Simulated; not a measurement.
# Cl-terminated Sn(111) slab, 1 bilayer: vibrational entropy S against temperature, fitted and tested on a withheld row

System: Cl-terminated Sn(111) slab, 1 bilayer, 2 Cl and 2 Sn in the cell. Cell as run: a = 4.831, b = 4.831, c = 35.154 Å, angles 90.0, 90.0, 120.0°, 4 atoms. From the study “Cl-terminated Sn(111) slab, 1 bilayer: from the cell to its phonons”.

Method: DFT PBEsol, scalar-relativistic, plane waves, PAW; PAW set soft_1. Settings shared by all rows: cutoff 420 eV, 12×12×1 k-mesh, 3×3×1 q-mesh, Methfessel-Paxton occupations, smearing width 0.2 eV, PAW set soft 1. Values taken over the cell's volume include its vacuum. The program's warnings: eigensolver not converged, phonon interpolation lacks dipole term and symmetry narrowed by fft grid. In a sheet or slab the interpolated bending branch near Γ is rough, since the rotational sum rule isn't imposed. Spin-orbit coupling is left out, which can matter for the heavy elements here. A phonon run warned that its eigensolver left some bands unconverged in a pass. The starting cell was built on a prototype and not taken from a measurement. These are harmonic frequencies at zero temperature: anharmonic shifts, linewidths and thermal expansion are left out.

Harmonic thermodynamic functions per atom, from the density of states. Interpolated from a 3×3×1 q mesh.

Results; the value marked ? is withheld:

| temperature (K) | vibrational entropy S (J/mol-atom/K) |
| --- | --- |
| 0 | 0.00 |
| 100 | 28.87 |
| 200 | 43.32 |
| 300 | 52.72 |
| 400 | ? |
| 500 | 65.05 |
| 600 | 69.52 |
| 700 | 73.32 |
| 800 | 76.62 |
| 900 | 79.54 |
| 1000 | 82.15 |

Q: Choose a law, fit it, and give the withheld vibrational entropy S (temperature = 400 K).

**Law.** At high temperature the harmonic entropy is S = 3R [ln(T/θ₀) + 1] + b/T², with kθ₀ the geometric mean of ħω, so S − 3R ln T is a straight line in 1/T² (3R = 24.943 J/(mol K), T in K). Only rows from 300 K up are used. In symbols, S − 3R ln T = c0 + c1 (10⁴/T²), with vibrational entropy S in J/mol-atom/K.

**Fit.** Least squares on 7 rows: the means are 0.0338953 for 10⁴/T² and -90.0068 for S − 3R ln T; the sums about the means are Sxx = 0.00758787 and Sxy = 0.0449492. So c1 = Sxy/Sxx = 5.9238 and c0 = -90.0068 − c1 × 0.0338953 = -90.2075.

| temperature (K) | 10⁴/T² | S − 3R ln T | computed | fit | computed − fit |
| --- | --- | --- | --- | --- | --- |
| 300 | 0.11111 | -89.5517 | 52.72 | 52.722 | -0.002 |
| 500 | 0.04 | -89.9635 | 65.05 | 65.043 | 0.007 |
| 600 | 0.027778 | -90.0412 | 69.52 | 69.518 | 0.002 |
| 700 | 0.020408 | -90.0862 | 73.32 | 73.320 | 0.000 |
| 800 | 0.015625 | -90.1169 | 76.62 | 76.622 | -0.002 |
| 900 | 0.012346 | -90.1349 | 79.54 | 79.540 | 0.000 |
| 1000 | 0.01 | -90.1529 | 82.15 | 82.155 | -0.005 |

The intercept is 3R (1 − ln θ₀), so θ₀ = exp(1 − c0/3R) = 101 K, or 70.3 cm⁻¹.

**Prediction.** At temperature = 400 K, 10⁴/T² = 0.0625, the fit gives S − 3R ln T = -89.8373, so the law predicts 59.610 J/mol-atom/K. The computed value is 59.62 J/mol-atom/K, 0.010 above the prediction (under 0.1 % of it). The row lies between fitted rows, so this is an interpolation.

Cost of the run (DFPT phonons, PBEsol, SnCl, 4 atoms, k-mesh 12×12×1, cutoff 420 eV, q-mesh 3×3×1): 17 min of wall time on 4 threads of Arm Neoverse V1, shared host.

[Hosts, paths, dates, database ids (printed as entryN), source tags and the programs' standing remarks are cut or masked in the printed files.]
